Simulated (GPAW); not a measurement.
## Te2Pd (1T monolayer): G0W0 on several meshes in GPAW

Wanted: mesh dependence and cost of G0W0 for Te2Pd (1T monolayer).

Method: PBE and many-body steps on it, plane waves, in GPAW 26.7.0.

**1. The starting structure**

The cell holds 3 atoms: 1 Pd and 2 Te. Cell: a = 4.029 Å, b = 4.029 Å, c = 14.400 Å, α = 90.0°, β = 90.0°, γ = 120.0°. Vacuum lies along c.

Structure file:

```cif
data_structure
_symmetry_space_group_name_H-M 'P 1'
_symmetry_Int_Tables_number 1
_cell_length_a 4.0291
_cell_length_b 4.0291
_cell_length_c 14.4000
_cell_angle_alpha 90.000
_cell_angle_beta 90.000
_cell_angle_gamma 120.000
_cell_volume 202.44
loop_
_atom_site_label
_atom_site_type_symbol
_atom_site_fract_x
_atom_site_fract_y
_atom_site_fract_z
_atom_site_occupancy
Pd1 Pd 0.00000 0.00000 0.50000 1
Te2 Te 0.33333 0.66667 0.59519 1
Te3 Te 0.66667 0.33333 0.40481 1
```

The structure was relaxed with PBE. The runs that relaxed it are not among those shown. Spin-orbit coupling is left out unless a step names it.

**2. Empty states on the mesh, 6×6×1 mesh, 338 bands**

This step: GPAW 26.7.0; DFT, PBE, plane waves, PAW.

The sums over transitions need many empty states on a uniform mesh; this step solves for them.

run.py reads:

```python
import json
import numpy as np
from gpaw.mpi import world
from gpaw import GPAW

calc = GPAW('gs.gpw').fixed_density(kpts={'size': (6, 6, 1), 'gamma': True},
    parallel={'domain': 1, 'band': 1},
    txt='nscf.txt')
calc.diagonalize_full_hamiltonian(nbands=338)
calc.write('full.gpw', mode='all')
res = {}
kpts = calc.get_ibz_k_points()
res['kpts'] = kpts
res['eigenvalues'] = [calc.get_eigenvalues(kpt=k) for k in range(len(kpts))]
res['n_electrons'] = calc.get_number_of_electrons()

if world.rank == 0:
    with open('result.json', 'w') as f:
        json.dump(res, f, default=lambda x: x.tolist())
```

Run with:

```bash
$ mpirun -n 7 gpaw python run.py
```

Numbers of over 12 decimals in the logs are rounded to 6 here.

The program printed:

```text
Diagonalizing LCAO Hamiltonian
Converting LCAO to pw mode
convergence criteria:
- Maximum integral of absolute [eigenst]ate change: 4e-08 eV^2 / valence electron
maximum number of iterations: 100

SCF iterations
|iter     |     time |      energy | eigst |  dens |
|iter:   1|  |             | +0.73 |       |
|iter:   2|  |             | -0.33 |       |
|iter:   3|  |             | -0.69 |       |
[...]
|iter:  13|  |             | -6.90 |       |
|iter:  14|  |             | -7.27 |       |
|iter:  15|  |             | -7.50c|       |
SCF steps: 15
  __  _  _
 | _ |_)|_||  |
 |__||  | ||/\| - 26.7.0

Input parameters:
  mode=PW(ecut=450.000000),
  convergence={'density': 1e-06, 'bands': -3},
  gpts=array([20, 20, 72]),
  kpts=MonkhorstPack(size=(6, 6, 1), gamma=True),
  maxiter=100,
  nbands=21,
  occupations=Occupations(name='fermi-dirac', width=0.001, fixmagmom=False),
  parallel={'domain': 1, 'band': 1},
  xc=XC(name='PBE')
Matrix size: 4303x4303
# Writing to full.gpw (mode='all')
  [... matrices ...]

timing:  # [seconds]
  Total: 92.075  # ━━━━━━━━━━━━━━━━━━━━━━━━━━━━━━━━━━━━━━━━━━━━━━━━━━━━━━━━━━
```

Run time: 96 s. Hardware: 7 MPI ranks of Arm Neoverse V2, shared host; peak memory 9.6 GiB.

This step gave:

```yaml
gap: 0.4984 eV
k_of_the_valence_top: 0, 0, 0
k_of_the_conduction_bottom: 0.1667, 0, 0
least_direct_gap: 0.7740 eV
k_points_computed: 7
lowest_point_of_the_top_converged_band_above_the_valence_top: 76.4456 eV
```

On this mesh the gap is 0.498 eV.

**3. 6×6×1**

G0W0 replaces the xc potential by the self-energy, built once from these orbitals. Only a window of levels is corrected, while the sums run over the empty bands that the input names.

This step: G0W0 on PBE, plane waves, PAW.

run.py reads:

```python
import json
import numpy as np
from gpaw.mpi import world
from gpaw.response.g0w0 import G0W0

gw = G0W0('full.gpw',
    filename='gw',
    kpts=[0, 1],
    bands=(12, 16),
    ecut=24,
    nbands=54,
    truncation='2D',
    integrate_gamma='sphere',
    q0_correction=True,
    frequencies={'type': 'nonlinear', 'domega0': 0.15, 'omega2': 15.0},
    eta=0.1,
    nblocksmax=True)
gw.calculate()
res = {mode: {k: v for k, v in r.items() if k != 'sigma_eskwn'}
       for mode, r in gw.all_results.items()}

if world.rank == 0:
    with open('result.json', 'w') as f:
        json.dump(res, f, default=lambda x: x.tolist())
```

Run with:

```bash
$ mpirun -n 8 gpaw python run.py
```

The program printed:

```text
Using integrator: PointIntegrator
NonLinearFrequencyDescriptor(from 0.000 to 72.497 eV, 162 points)
Nonperiodic BCs:  [False False  True]
Using integrator: PointIntegrator
NonLinearFrequencyDescriptor(from 0.000 to 72.497 eV, 162 points)
Nonperiodic BCs:  [False False  True]
Applying analytical 2D correction to W:
    Evaluating Gamma point contribution to W on a 23x23x1 grid
  ___  _ _ _
 |   || | | |
 | | || | | |
 |__ ||_____|
 |___|

BZ k-points: Symmetries present (total): 12

  [... matrices ...]
36 k-points: 6 x 6 x 1 Monkhorst-Pack grid + [1/12,1/12,0.000000]
7 k-points in the irreducible part of the Brillouin zone
       k-points in crystal coordinates                weights
   0:     0.00000000    0.00000000    0.00000000          1/36
   1:     0.16666667    0.00000000    0.00000000          6/36
   2:     0.33333333   -0.16666667    0.00000000          6/36
   3:     0.33333333    0.00000000    0.00000000          6/36
   4:     0.33333333    0.33333333    0.00000000          2/36
   5:     0.50000000    0.33333333    0.00000000         12/36
   6:     0.50000000    0.50000000    0.00000000          3/36

Distributing spins, k-points and bands (1 x 2 x 4) over 1 process
Number of blocks: 8

Quasi particle states:
k-points (IBZ indices): [0, 1]
Band range: (12, 16)
  [... matrices ...]
Computational parameters:
Plane wave cut-off: 24 eV
Number of bands: 54
Coulomb cutoff: 2D
Broadening: 0.1 eV

fxc modes: GW
Kernel: RPA
Using full-frequency real axis integration
Summing all q:

Calculating screened Coulomb potential
2D Coulomb truncation
NonLinearFrequencyDescriptor(from 0.000 to 72.497 eV, 162 points)
Removing empty qpoint cache files...

Calculating chi0 body with:
    Ground state adapter containing:
    Number of spins: 1
    Number of kpoints: 36
    Number of irreducible kpoints: 7
    Number of completely occupied states: 14
    Number of partially occupied states: 14
    Occupied states memory: 6.15234375 M / cpu

    Linear response parametrization:
    q_c: [1.3877787807814457e-17, 1.3877787807814457e-17, 0.0]
    Number of frequency points: 162
    Planewave cutoff: 24.0
    Number of bands: 54
    Number of planewaves: 65
    Broadening (eta): 0.1
    comm.size: 8
    kncomm.size: 1
    blockcomm.size: 8

    Memory estimate of potentially large arrays:
        chi0_wGG: 1.305485 M / cpu
Integrating chi0 body.

Symmetries of q_c:
    Direct symmetries (Uq -> q): 12
    Indirect symmetries (TUq -> q): 0
In total 12 allowed symmetries.

  [... matrices ...]
7 groups of equivalent kpoints. 80.555556% reduction.

Integral kind: spectral function
Integrating chi0 head and wings.

Symmetries of q_c:
    Direct symmetries (Uq -> q): 12
    Indirect symmetries (TUq -> q): 0
In total 12 allowed symmetries.

  [... matrices ...]
7 groups of equivalent kpoints. 80.555556% reduction.

Integral kind: spectral function wings

Calculating chi0 body with:
    Ground state adapter containing:
    Number of spins: 1
    Number of kpoints: 36
    Number of irreducible kpoints: 7
    Number of completely occupied states: 14
    Number of partially occupied states: 14
[... the further q-points ...]

Results:
f:      Occupation numbers
eps:     KS-eigenvalues [eV]
vxc:     KS vxc [eV]
exx:     Exact exchange [eV]
sigma:   Self-energies [eV]
dsigma:  Self-energy derivatives
Z:       Renormalization factors
qp:      QP-energies [eV]

k-point 0 (0): (0.000, 0.000, 0.000)                GW
band       f     eps     vxc     exx   sigma  dsigma       Z      qp
                                                                   GW
  12   1.000  -0.137 -14.880 -15.581   1.359  -0.470   0.680   0.311
  13   1.000  -0.137 -14.880 -15.581   1.359  -0.470   0.680   0.311
  14   0.000   1.538 -19.634 -16.695  -1.466  -0.546   0.647   2.492
  15   0.000   1.538 -19.634 -16.695  -1.465  -0.546   0.647   2.492

k-point 1 (1): (0.167, 0.000, 0.000)                GW
band       f     eps     vxc     exx   sigma  dsigma       Z      qp
                                                                   GW
  12   1.000  -0.553 -16.029 -17.320   1.842  -0.477   0.677  -0.180
  13   1.000  -0.412 -13.158 -14.054   1.303  -0.507   0.663  -0.142
  14   0.000   0.362 -18.118 -15.817  -1.070  -0.488   0.672   1.189
  15   0.000   1.387 -18.516 -15.387  -1.659  -0.529   0.654   2.349
```

The job ended after 19 s (8 MPI ranks; peak memory 2.9 GiB).

This step gave:

```yaml
g0w0_gap_on_the_points_computed: 0.8782 eV
least_direct_g0w0_gap_on_the_computed_points: 1.331 eV
z_at_the_valence_top: 0.6805
z_at_the_conduction_bottom: 0.6722
starting_gap_on_the_mesh: 0.4984 eV
k_of_the_valence_top: 0, 0, 0
k_of_the_conduction_bottom: 0.1667, 0, 0
```

The gap on the mesh goes from 0.50 eV to 0.88 eV, a correction of +0.38 eV.

**4. Empty states on the mesh, 9×9×1 mesh, 64 bands**

This step: DFT, PBE, plane waves, PAW.

run.py reads:

```python
import json
import numpy as np
from gpaw.mpi import world
from gpaw import GPAW

calc = GPAW('gs.gpw').fixed_density(kpts={'size': (9, 9, 1), 'gamma': True},
    nbands=74,
    convergence={'bands': 64},
    txt='nscf.txt')
calc.write('full.gpw', mode='all')
res = {}
kpts = calc.get_ibz_k_points()
res['kpts'] = kpts
res['eigenvalues'] = [calc.get_eigenvalues(kpt=k) for k in range(len(kpts))]
res['n_electrons'] = calc.get_number_of_electrons()

if world.rank == 0:
    with open('result.json', 'w') as f:
        json.dump(res, f, default=lambda x: x.tolist())
```

Run with:

```bash
$ mpirun -n 8 gpaw python run.py
```

The program printed:

```text
Diagonalizing LCAO Hamiltonian
Converting LCAO to pw mode
convergence criteria:
- Maximum integral of absolute [eigenst]ate change: 4e-08 eV^2 / valence electron
maximum number of iterations: 100

SCF iterations
|iter     |     time |      energy | eigst |  dens |
|iter:   1|  |             | +3.62 |       |
|iter:   2|  |             | +2.26 |       |
|iter:   3|  |             | +1.21 |       |
[...]
|iter:  31|  |             | -7.30 |       |
|iter:  32|  |             | -7.38 |       |
|iter:  33|  |             | -7.45c|       |
SCF steps: 33
  __  _  _
 | _ |_)|_||  |
 |__||  | ||/\| - 26.7.0

Input parameters:
  mode=PW(ecut=450.000000),
  convergence={'bands': 64},
  gpts=array([20, 20, 72]),
  kpts=MonkhorstPack(size=(9, 9, 1), gamma=True),
  maxiter=100,
  nbands=74,
  occupations=Occupations(name='fermi-dirac', width=0.001, fixmagmom=False),
  parallel={},
  xc=XC(name='PBE')
# Writing to full.gpw (mode='all')
  [... matrices ...]

timing:  # [seconds]
  Total: 0.080  # ━━━━━━━━━━━━━━━━━━━━━━━━━━━━━━━━━━━━━━━━━━━━━━━━━━━━━━━━━━━
```

Run time: 26 s. Hardware: 8 MPI ranks; peak memory 1.5 GiB; 3.2 min of CPU time.

This step gave:

* gap: 0.2601 eV
* k of the valence top: 0, 0, 0
* k of the conduction bottom: 0.2222, 0, 0
* least direct gap: 0.5812 eV
* k points computed: 12
* lowest point of the top converged band, above the valence top: 21.46 eV

On this mesh the gap is 0.260 eV.

**5. 9×9×1**

This step: G0W0 on PBE, plane waves, PAW.

run.py reads:

```python
import json
import numpy as np
from gpaw.mpi import world
from gpaw.response.g0w0 import G0W0

gw = G0W0('full.gpw',
    filename='gw',
    kpts=[0, 3],
    bands=(12, 16),
    ecut=24,
    nbands=54,
    truncation='2D',
    integrate_gamma='sphere',
    q0_correction=True,
    frequencies={'type': 'nonlinear', 'domega0': 0.15, 'omega2': 15.0},
    eta=0.1,
    nblocksmax=True)
gw.calculate()
res = {mode: {k: v for k, v in r.items() if k != 'sigma_eskwn'}
       for mode, r in gw.all_results.items()}

if world.rank == 0:
    with open('result.json', 'w') as f:
        json.dump(res, f, default=lambda x: x.tolist())
```

Run with:

```bash
$ mpirun -n 8 gpaw python run.py
```

The program printed:

```text
Using integrator: PointIntegrator
NonLinearFrequencyDescriptor(from 0.000 to 72.497 eV, 162 points)
Nonperiodic BCs:  [False False  True]
Using integrator: PointIntegrator
NonLinearFrequencyDescriptor(from 0.000 to 72.497 eV, 162 points)
Nonperiodic BCs:  [False False  True]
Applying analytical 2D correction to W:
    Evaluating Gamma point contribution to W on a 15x15x1 grid
  ___  _ _ _
 |   || | | |
 | | || | | |
 |__ ||_____|
 |___|

BZ k-points: Symmetries present (total): 12

  [... matrices ...]
81 k-points: 9 x 9 x 1 Monkhorst-Pack grid
12 k-points in the irreducible part of the Brillouin zone
       k-points in crystal coordinates                weights
   0:     0.00000000    0.00000000    0.00000000          1/81
   1:     0.11111111    0.00000000    0.00000000          6/81
   2:     0.22222222   -0.11111111    0.00000000          6/81
[...]
9:     0.44444444    0.00000000    0.00000000          6/81
          ...
  11:     0.44444444    0.44444444    0.00000000          6/81

Distributing spins, k-points and bands (1 x 2 x 4) over 1 process
Number of blocks: 8

Quasi particle states:
k-points (IBZ indices): [0, 3]
Band range: (12, 16)
  [... matrices ...]
Computational parameters:
Plane wave cut-off: 24 eV
Number of bands: 54
Coulomb cutoff: 2D
Broadening: 0.1 eV

fxc modes: GW
Kernel: RPA
Using full-frequency real axis integration
Summing all q:

Calculating screened Coulomb potential
2D Coulomb truncation
NonLinearFrequencyDescriptor(from 0.000 to 72.497 eV, 162 points)
Removing empty qpoint cache files...

Calculating chi0 body with:
    Ground state adapter containing:
    Number of spins: 1
    Number of kpoints: 81
    Number of irreducible kpoints: 12
    Number of completely occupied states: 14
[...]
q_c: [0.0, 0.0, 0.0]
    Number of frequency points: 162
    Planewave cutoff: 24.0
    Number of bands: 54
    Number of planewaves: 65
    Broadening (eta): 0.1
    comm.size: 8
    kncomm.size: 1
    blockcomm.size: 8

    Memory estimate of potentially large arrays:
        chi0_wGG: 1.305485 M / cpu
Integrating chi0 body.

Symmetries of q_c:
    Direct symmetries (Uq -> q): 12
    Indirect symmetries (TUq -> q): 0
In total 12 allowed symmetries.

  [... matrices ...]
12 groups of equivalent kpoints. 85.185185% reduction.

Integral kind: spectral function
Integrating chi0 head and wings.

Symmetries of q_c:
    Direct symmetries (Uq -> q): 12
    Indirect symmetries (TUq -> q): 0
In total 12 allowed symmetries.

  [... matrices ...]
12 groups of equivalent kpoints. 85.185185% reduction.

Integral kind: spectral function wings

Calculating chi0 body with:
    Ground state adapter containing:
    Number of spins: 1
    Number of kpoints: 81
    Number of irreducible kpoints: 12
    Number of completely occupied states: 14
    Number of partially occupied states: 14
    Occupied states memory: 6.15234375 M / cpu

[... the further q-points ...]

Results:
f:      Occupation numbers
eps:     KS-eigenvalues [eV]
vxc:     KS vxc [eV]
exx:     Exact exchange [eV]
sigma:   Self-energies [eV]
dsigma:  Self-energy derivatives
Z:       Renormalization factors
qp:      QP-energies [eV]

k-point 0 (0): (0.000, 0.000, 0.000)                GW
band       f     eps     vxc     exx   sigma  dsigma       Z      qp
                                                                   GW
  12   1.000  -0.137 -14.880 -15.568   1.357  -0.485   0.673   0.314
  13   1.000  -0.137 -14.880 -15.568   1.357  -0.485   0.673   0.314
  14   0.000   1.538 -19.634 -16.789  -1.412  -0.605   0.623   2.432
[...]
k-point 1 (3): (0.222, 0.000, 0.000)                GW
band       f     eps     vxc     exx   sigma  dsigma       Z      qp
                                                                   GW
[...]
14   0.000   0.123 -17.450 -15.315  -1.017  -0.506   0.664   0.866
  15   0.000   1.355 -18.296 -15.144  -1.722  -0.565   0.639   2.269
```

Elapsed: 40 s, on 8 MPI ranks; peak memory 3.2 GiB.

This step gave:

| Property | Result |
| --- | --- |
| G0W0 gap on the points computed | 0.5515 eV |
| least direct G0W0 gap on the computed points | 0.9983 eV |
| Z at the valence top | 0.6734 |
| Z at the conduction bottom | 0.6638 |
| starting gap on the mesh | 0.2601 eV |
| k of the valence top | 0, 0, 0 |
| k of the conduction bottom | 0.2222, 0, 0 |

Against G0W0 in GPAW (6×6×1 mesh, 54 bands, screening to 24 eV, full frequency, Hilbert transform), the gap moves by −0.327 eV.

**6. Side by side**

Times are wall times on 8 MPI ranks of Arm Neoverse V2, shared host, good to a factor of about two.

| run | mesh | bands | screening cutoff (eV) | DFT gap (eV) | gap on the mesh (eV) | direct (eV) | time |
| --- | --- | --- | --- | --- | --- | --- | --- |
| 6×6×1 | 6×6×1 | 54 | 24 | 0.498 | 0.878 | 1.331 | 19 s |
| 9×9×1 | 9×9×1 | 54 | 24 | 0.260 | 0.551 | 0.998 | 40 s |

**7. Results**

```json
{"6×6×1": "0.878 eV", "9×9×1": "0.551 eV", "known limits": "not at the basis limit; model gap, bands may invert with spin-orbit coupling; no spin polarisation; d states lean on the start; no spin-orbit coupling"}
```

9×9×1: −0.327 eV against 6×6×1, −0.238 eV of it in the start. Bands and cutoff are finite, so the gap is not at the basis limit. The miss can reach some tenths of an eV and take either sign; the mesh is an error of its own. These stock PAW sets were not made for GW; the filled d or f shell of Te lies in the frozen core, which bears on start and correction. In the G0W0 runs levels were corrected at 2 k points alone, so a gap called «on the mesh» is the least over those, and an edge elsewhere would be missed. A denser mesh or path gives a starting gap of 0.26 eV: the GW mesh misses a band edge, so its gaps are not the fundamental one. Mesh or cutoff lie under what a gap needs, so these runs test behaviour and cost; their gaps are not to be quoted. With atoms this heavy and so narrow a gap, spin-orbit coupling can invert the bands. These scalar-relativistic gaps are then model values, not to be set against experiment, and a spin-orbit change taken from DFT can't simply be added. The runs have no spin polarisation. For a closed low-spin shell that is the natural state; where a d or f shell is open it is a constraint, and the gap is then not the crystal's own. With d states at the gap, one-shot GW leans hard on its start.

[Paths, hosts, dates, memory and timing lines, banners, echoed tables and standing remarks are left out of the program output.]

[Logs are printed without paths, hosts, clocks, repeated set-up lines and the standing remarks that a program may print on its own settings, such as how far it seeks lower states.]

[Runs of the session that timed out or met a known fault of the program may be left out.]

[Hosts, paths, dates, database ids (printed as entryN), source tags and the programs' standing remarks are cut or masked in the printed files.]
